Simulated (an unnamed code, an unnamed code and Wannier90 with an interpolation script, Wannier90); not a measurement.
## G0W0 band structure of MgO (Fm-3m)

Aim: the G0W0 bands of MgO (Fm-3m) along the symmetry lines, with the gap off the mesh.

Calculated with the unnamed code; LDA, Wannier functions and G0W0, plane waves, PAW.

The database entry behind the starting cell lists a temperature of 1305 K, so it need not match the best structure at ambient conditions.

## 1. Set-up

The structure is cubic, space group Fm-3m (No. 225). Conventional cell: a = 4.270 Å, b = 4.270 Å, c = 4.270 Å, α = 90.00°, β = 90.00°, γ = 90.00°. Mg has 6 O at 2.14 Å nearest. Nearest to O lie 6 Mg at 2.14 Å. Farther neighbours and most contacts between anions are not listed.

The cell and positions come from the Crystallography Open Database and are kept as given unless a step says otherwise. The default PAW set here is soft_2. Its files were made with PBE.

## 2. LDA bands

The cheap functional maps the bands first; the places of the edges decide which points the dearer methods must see.

This step: DFT, LDA, plane waves, PAW.

Input file input.yaml:

```yaml
crystal:
  lattice:
    - [0.0, 2.13515, 2.13515]
    - [2.13515, 0.0, 2.13515]
    - [2.13515, 2.13515, 0.0]
  atoms:
    - { symbol: Mg, position: [0.0, 0.0, 0.0] }
    - { symbol: O, position: [0.5, 0.5, 0.5] }
kpoints:
  mp_grid: { grid: [10, 10, 10] }
  band_path:
    path:
      - [[0.0, 0.0, 0.0], [0.5, 0.0, 0.5], [0.625, 0.25, 0.625]]
      - [[0.375, 0.375, 0.75], [0.0, 0.0, 0.0], [0.5, 0.5, 0.5], [0.5, 0.25, 0.75], [0.5, 0.0, 0.5]]
    npoints: 10
hamiltonian:
  xc: lda
scf:
  occupations: { method: fermi_dirac, width: 0.02 }
  n_extra_bands: 30
output:
  eigenvalues: true
  fatbands: true
  write_density: true
  write_potential: true
  elf: true
  volumetric_format: npy
```

On the command line:

```sh
> dft run input.yaml --threads 12 --pin off --max-ram 22118MiB --backend cpu --events-out ev --progress --plain --runs-dir out
```

Numbers of over 12 decimals in the logs are rounded to 6 here.

The program printed:

```text
scf.n_extra_bands = 30 over 8 filled bands (N_el = 16.0): the run solves 38 bands
Engine: dft, aarch64-unknown-linux-gnu
Pseudopotentials: kind: paw
Pseudopotential: Mg, paw, valence charge 10, recommended cutoff 420 eV (normal), Mg.paw
Pseudopotential: O, paw, valence charge 6, recommended cutoff 420 eV (normal), O.paw
Functional definition: SPW92
  exchange = slater_x
  correlation = pw_c
Crystal: 2 atoms, lattice volume = 19.468 Å³
Basis set: ecut = 420 eV, 339 PW (Γ)
Bands: 38, of which v1, the nominal top of the filled ones, is band 8 counted from 1 (7 counted from 0)
Symmetry: 48 space group operations
Space group: Fm-3m (ITA 225), of the structure as read, at distance tolerance 2.7e-5 Å
k-points: 47 of 1000
Non-local potential: Mg, projectors of the file, l = 0: 3, l = 1: 2, l = 2: 1
Non-local potential: O, projectors of the file, l = 0: 2, l = 1: 2, l = 2: 1
PAW form: soft (Blöchl's): semilocal exchange-correlation on the pseudo side does not see the compensation charge
PAW frozen core: Mg, regenerated for the run's functional, and the local potential with it (the file was generated under x = pbe(κ = 0.804, μ = 0.219515), c = pbe(β = 0.066725))
PAW frozen core: O, regenerated for the run's functional, and the local potential with it (the file was generated under x = pbe(κ = 0.804, μ = 0.219515), c = pbe(β = 0.066725))
PAW one-centre angular grid: Mg, 110 points (default); XC on 64 Gauss nodes
PAW one-centre angular grid: O, 110 points (default); XC on 64 Gauss nodes
Initial density: superposition of atomic densities (neutral atoms: chi_scale 0, normalization atom), corrected by the library's trained network
Initial wavefunctions: pseudopotential atomic-orbital guess
Functional: x = slater, c = lda
SCF iter   1: F=—  HF=-2460.024840 eV  |F-HF|=—  |Δ(HF+E_count)|=         —  Δρ=1.64e-2  dr2=4.21e-2  ethr=1.77e-3  ⟨swp⟩=6.2  Hψ=6792  notcnv=0  defer=889
preconditioner: auto → none  [insulator: Δε(μ)=4.114 eV  Ē_g=46.721 eV  σ=0.020 eV  W_gap=1.00  n_scr=8 (ndim 8)  ℏωp=23.8 eV  f_vac=0.000  D(μ)=0.00/eV (n_scr^D=0)  ε∞_Penn≈1.3]
SCF iter   2: F=—  HF=-2460.010972 eV  |F-HF|=—  |Δ(HF+E_count)|=   1.39e-2  Δρ=6.67e-3  dr2=8.60e-3  ethr=2.63e-4  ⟨swp⟩=2.0  Hψ=2338  notcnv=0  defer=1075
SCF iter   3: F=—  HF=-2460.008277 eV  |F-HF|=—  |Δ(HF+E_count)|=   2.70e-3  Δρ=8.04e-4  dr2=6.58e-5  ethr=5.37e-5  ⟨swp⟩=2.3  Hψ=1022  notcnv=0  defer=1138
SCF iter   4: F=—  HF=-2460.008254 eV  |F-HF|=—  |Δ(HF+E_count)|=   2.33e-5  Δρ=1.29e-4  dr2=3.63e-6  ethr=4.11e-7  ⟨swp⟩=2.1  Hψ=828  notcnv=0  defer=1138
iter 5 did not close the SCF: its close was put off for the readings that it lacked (scf_convergence_deferred on its scf_iter line)
SCF iter   5: F=-2460.008253 eV  HF=-2460.008253 eV  |F-HF|=6.33e-9  |Δ(HF+E_count)|=   8.83e-7  Δρ=1.18e-5  dr2=9.06e-9  ethr=2.27e-8  ⟨swp⟩=1.7  Hψ=709  notcnv=0  defer=1138
SCF iter   6: F=-2460.008253 eV  HF=-2460.008253 eV  |F-HF|=7.39e-10  |Δ(HF+E_count)|=   1.23e-8  Δρ=2.57e-6  dr2=8.37e-10  ethr=5.66e-11  ⟨swp⟩=8.2  Hψ=10351  notcnv=0
SCF 1 converged in 6 iterations: F = -2460.008253 eV  dr2 = 8.37e-10
[...]
NSCF: frozen V_eff on 62 k-points
SCF converged after 6 iterations
Free energy (F): -2460.008253 eV
Harris-Foulkes:  -2460.008253 eV  (|F-HF|=7.39e-10)
Internal energy: -2460.008253 eV  (E = F + TS)
E sigma→0 (E₀):  -2460.008253 eV
Fermi energy:    9.407195 eV
--- Per-component energies (eV) ---
  E_band       = -304.065111
  E_kinetic    = 253.436605
  E_local      = -1627.092909  (includes V_loc(G=0)·N_el)
  E_nonlocal   = 145.436628
  E_hartree    = 561.059124
  E_xc         = -103.221719
  E_vxc        = -133.213461  (∫ρ·V_xc dr)
  E_paw        = -418.093473  (= ΣΔE_a)
  E_vpaw       = -64.752099  (= ΣTr[D̂ρ^β])
  E_aug_tail   = 0.002505  (compensation charges beyond the density's cutoff)
  E_ewald      = -1271.782415
  E_core_change = 0.247401  (= ΣΔE_core)
  E_smearing   = -0.000000  (= −TS)
  E_closure    = 0.000000  (closes the sum)
  Σ components = -2460.008253   (vs F -2460.008253, Δ=0.00e0)
--- Band table (eV; the first three rows and the last of 47) ---
  k-point 0: bands = [... 4 lower, -9.5332, 7.2614, 7.2614, 7.2614, 11.5271, 22.5799, 22.5799, 22.5799, ... 26 higher]
  k-point 1: bands = [... 4 lower, -9.4278, 6.6075, 7.1958, 7.1958, 12.1569, 21.3609, 22.8012, 22.8012, ... 26 higher]
  k-point 2: bands = [... 4 lower, -9.1383, 5.3133, 7.0343, 7.0343, 13.3398, 19.8521, 23.2212, 23.2212, ... 26 higher]
  k-point 46: bands = [... 4 lower, -7.9826, 4.0308, 4.8129, 5.5686, 17.8672, 18.3461, 18.9252, 22.3790, ... 26 higher]
```

It took 1.1 s on 12 threads of Arm Neoverse N1, shared host; peak memory 0.31 GiB; 6.1 s of CPU time.

This step gave:

* filled bands: 8
* gap: 4.266 eV
* valence top at: Γ
* conduction bottom at: Γ
* least direct gap: 4.266 eV

The gap is direct, at Γ.

Electronic bands along the path, in eV, zero at the top of the highest nominally filled band; v1 is the highest filled band, c1 the lowest empty one:

| point | v4 | v3 | v2 | v1 | c1 | c2 | c3 | c4 |
| --- | --- | --- | --- | --- | --- | --- | --- | --- |
| Γ | -16.79 | 0.00 | 0.00 | 0.00 | 4.27 | 15.32 | 15.32 | 15.32 |
| halfway | -16.06 | -2.58 | -0.71 | -0.71 | 7.54 | 10.85 | 14.73 | 16.74 |
| X | -15.30 | -3.95 | -1.31 | -1.31 | 8.88 | 9.27 | 12.47 | 18.02 |
| halfway | -15.28 | -3.81 | -1.75 | -1.25 | 9.19 | 9.81 | 12.33 | 17.68 |
| U | -15.27 | -3.38 | -2.64 | -1.10 | 9.69 | 11.05 | 11.97 | 17.24 |
| jump to K | -15.27 | -3.38 | -2.64 | -1.10 | 9.69 | 11.05 | 11.97 | 17.24 |
| halfway | -15.98 | -2.88 | -1.14 | -0.37 | 7.66 | 11.58 | 14.62 | 17.11 |
| Γ | -16.79 | 0.00 | 0.00 | 0.00 | 4.27 | 15.32 | 15.32 | 15.32 |
| halfway | -16.21 | -2.62 | -0.32 | -0.32 | 6.61 | 12.10 | 16.04 | 16.04 |
| L | -15.52 | -4.51 | -0.62 | -0.62 | 7.49 | 11.94 | 15.60 | 15.60 |
| halfway | -15.38 | -3.90 | -1.87 | -0.95 | 9.22 | 11.60 | 12.79 | 16.11 |
| W | -15.24 | -2.86 | -2.86 | -1.73 | 11.18 | 11.18 | 11.39 | 14.73 |
| halfway | -15.27 | -3.66 | -1.84 | -1.53 | 9.69 | 10.13 | 12.16 | 16.46 |
| X | -15.30 | -3.95 | -1.31 | -1.31 | 8.88 | 9.27 | 12.47 | 18.02 |

The electronic bands as a text plot (rows in eV, shown from -8.0 to 10.3 only):

```
    9.9 |       ++     + ++++                          +     ++
    9.1 |        ++++++++    ++                       +       +++
    8.4 |       +              +                    ++
    7.6 |      +                +             ++++++
    6.8 |    ++                  +          ++
    6.1 |   +                     ++       +
    5.3 |  +                        +     +
    4.6 |++                          +++++
    3.8 |
    3.0 |
    2.3 |
    1.5 |
    0.8 |
    0.0 |****                   *************
   -0.8 |  * *****       ************    *   ***********
   -1.5 |   *     *******      *  **      *         *** *********
   -2.3 |    ***        *** ***  *         **          **  ***
   -3.1 |       *         ***  **            *          *****
   -3.8 |        *********   **               **     ***     ****
   -4.6 |                                       *****
   -5.3 |
   -6.1 |
   -6.9 |
   -7.6 |
         Γ           X  U|K            Γ         L        W     X
```

Electrostatic potential energy in the ac plane of the conventional cell at fractional y = 0.000, with atoms of Mg and O within 0.2 Å of it. With pseudopotentials it is smooth inside the atoms' cores, unlike the true potential.

Values in eV, 14 rows by 14 columns, each cell a mean:
```
-64 -45 -10   5   8 -12 -34 -40 -26   0   8   0 -25 -58
-31 -16   0   8  10   4 -12 -17  -5   9   9   5  -6 -25
 -1   3   7   9  11  10   8   6   9  11  10   8   5   0
  8   9  10  10   9   8   5   5   6   9  10  10   9   8
 -4   4  10  10   7   0 -10 -14  -6   4   9  11   9   0
-31 -18   4   9   3 -16 -45 -53 -32  -6   6   9  -5 -26
-48 -31  -4   8  -1 -31 -64 -65 -53 -14   5   6 -17 -40
-40 -26   0   8   0 -25 -58 -64 -45 -10   5   8 -12 -34
-17  -5   9   9   5  -6 -25 -31 -16   0   8  10   4 -12
  6   9  11  10   8   5   0  -1   3   7   9  11  10   8
  5   6   9  10  10   9   8   8   9  10  10   9   8   5
-14  -6   4   9  11   9   0  -4   4  10  10   7   0 -10
-53 -32  -6   6   9  -5 -26 -31 -18   4   9   3 -16 -45
-65 -53 -14   5   6 -17 -40 -48 -31  -4   8  -1 -31 -64
```
Columns run along a (4.3 Å; values clipped at the 3rd and 97th percentile), rows up along c (4.3 Å), edges of the conventional cell, whose origin can differ from the input's. Atoms in or near the plane, at fractional coordinates: Mg at (0.00, 0.00), Mg at (0.50, 0.50), O at (0.50, 0.00), O at (0.00, 0.50).

ELF in the ac plane of the conventional cell at fractional y = 0.000, with atoms of Mg and O within 0.2 Å of it. It is the smooth field of the valence electrons, not physical close to the nuclei.

Values, 14 rows by 14 columns, each cell a mean:
```
0.32 0.38 0.17 0.23 0.68 0.80 0.64 0.56 0.76 0.79 0.49 0.13 0.29 0.36
0.33 0.23 0.07 0.19 0.56 0.77 0.80 0.80 0.80 0.71 0.38 0.09 0.14 0.29
0.13 0.10 0.08 0.13 0.33 0.56 0.68 0.70 0.64 0.46 0.20 0.08 0.09 0.13
0.50 0.46 0.31 0.15 0.13 0.19 0.23 0.24 0.21 0.15 0.11 0.20 0.38 0.49
0.80 0.76 0.61 0.31 0.08 0.07 0.17 0.20 0.14 0.06 0.15 0.46 0.71 0.79
0.70 0.78 0.76 0.46 0.10 0.23 0.38 0.37 0.33 0.14 0.21 0.64 0.80 0.76
0.38 0.70 0.80 0.50 0.13 0.33 0.32 0.24 0.37 0.20 0.24 0.70 0.80 0.56
0.56 0.76 0.79 0.49 0.13 0.29 0.36 0.32 0.38 0.17 0.23 0.68 0.80 0.64
0.80 0.80 0.71 0.38 0.09 0.14 0.29 0.33 0.23 0.07 0.19 0.56 0.77 0.80
0.70 0.64 0.46 0.20 0.08 0.09 0.13 0.13 0.10 0.08 0.13 0.33 0.56 0.68
0.24 0.21 0.15 0.11 0.20 0.38 0.49 0.50 0.46 0.31 0.15 0.13 0.19 0.23
0.20 0.14 0.06 0.15 0.46 0.71 0.79 0.80 0.76 0.61 0.31 0.08 0.07 0.17
0.37 0.33 0.14 0.21 0.64 0.80 0.76 0.70 0.78 0.76 0.46 0.10 0.23 0.38
0.24 0.37 0.20 0.24 0.70 0.80 0.56 0.38 0.70 0.80 0.50 0.13 0.33 0.32
```
Columns run along a (4.3 Å), rows up along c (4.3 Å), edges of the conventional cell, whose origin can differ from the input's. Atoms in or near the plane, at fractional coordinates: Mg at (0.00, 0.00), Mg at (0.50, 0.50), O at (0.50, 0.00), O at (0.00, 0.50).

## 3. Overlaps and projections on 10×10×10

This step: overlaps and projections of LDA states for Wannier90, plane waves, PAW.

input.yaml, the sections that differ from step 2:

```yaml
kpoints:
  mp_grid: { grid: [10, 10, 10] }
scf:
  occupations: { method: fixed }
  n_extra_bands: 30
output:
  wannier:
    kmesh: [10, 10, 10]
    projections: [{ species: Mg, l: s, shell: 3 }, { species: O, l: p, shell: 2 }]
    minimise: false
    seedname: w
    disentanglement: { window: [2.6, 20.75], frozen_window: [2.6, 12.03] }
# crystal, hamiltonian: as in step 2
```

The program printed:

```text
[...]
Crystal: 2 atoms, lattice volume = 19.468 Å³
Basis set: ecut = 420 eV, 339 PW (Γ)
Bands: 38, of which v1, the nominal top of the filled ones, is band 8 counted from 1 (7 counted from 0)
Symmetry: 48 space group operations
[...]
k-points: 47 of 1000
[...]
--- Band table (eV; the first three rows and the last of 47) ---
  k-point 0: bands = [... 4 lower, -9.5332, 7.2614, 7.2614, 7.2614, 11.5271, 22.5799, 22.5799, 22.5799, ... 26 higher]
  k-point 1: bands = [... 4 lower, -9.4278, 6.6075, 7.1958, 7.1958, 12.1569, 21.3609, 22.8012, 22.8012, ... 26 higher]
  k-point 2: bands = [... 4 lower, -9.1383, 5.3133, 7.0343, 7.0343, 13.3398, 19.8521, 23.2212, 23.2212, ... 26 higher]
  k-point 46: bands = [... 4 lower, -7.9826, 4.0309, 4.8129, 5.5686, 17.8672, 18.3461, 18.9252, 22.3790, ... 26 higher]
[key lines of the parts left out:]
SCF converged after 6 iterations
Free energy (F): -2460.008253 eV
Fermi energy:    7.261394 eV
```

Elapsed: 2.4 s, on 12 threads; peak memory 0.61 GiB; 12 s of CPU time.

[end of part 1 of 3]

[Paths, hosts, dates, memory and timing lines, banners, echoed tables and standing remarks are left out of the program output.]

[Logs are printed without paths, hosts, clocks, repeated set-up lines and the standing remarks that a program may print on its own settings, such as how far it seeks lower states.]

[Runs of the session that timed out or met a known fault of the program may be left out.]

[Hosts, paths, dates, database ids (printed as entryN), source tags and the programs' standing remarks are cut or masked in the printed files.]
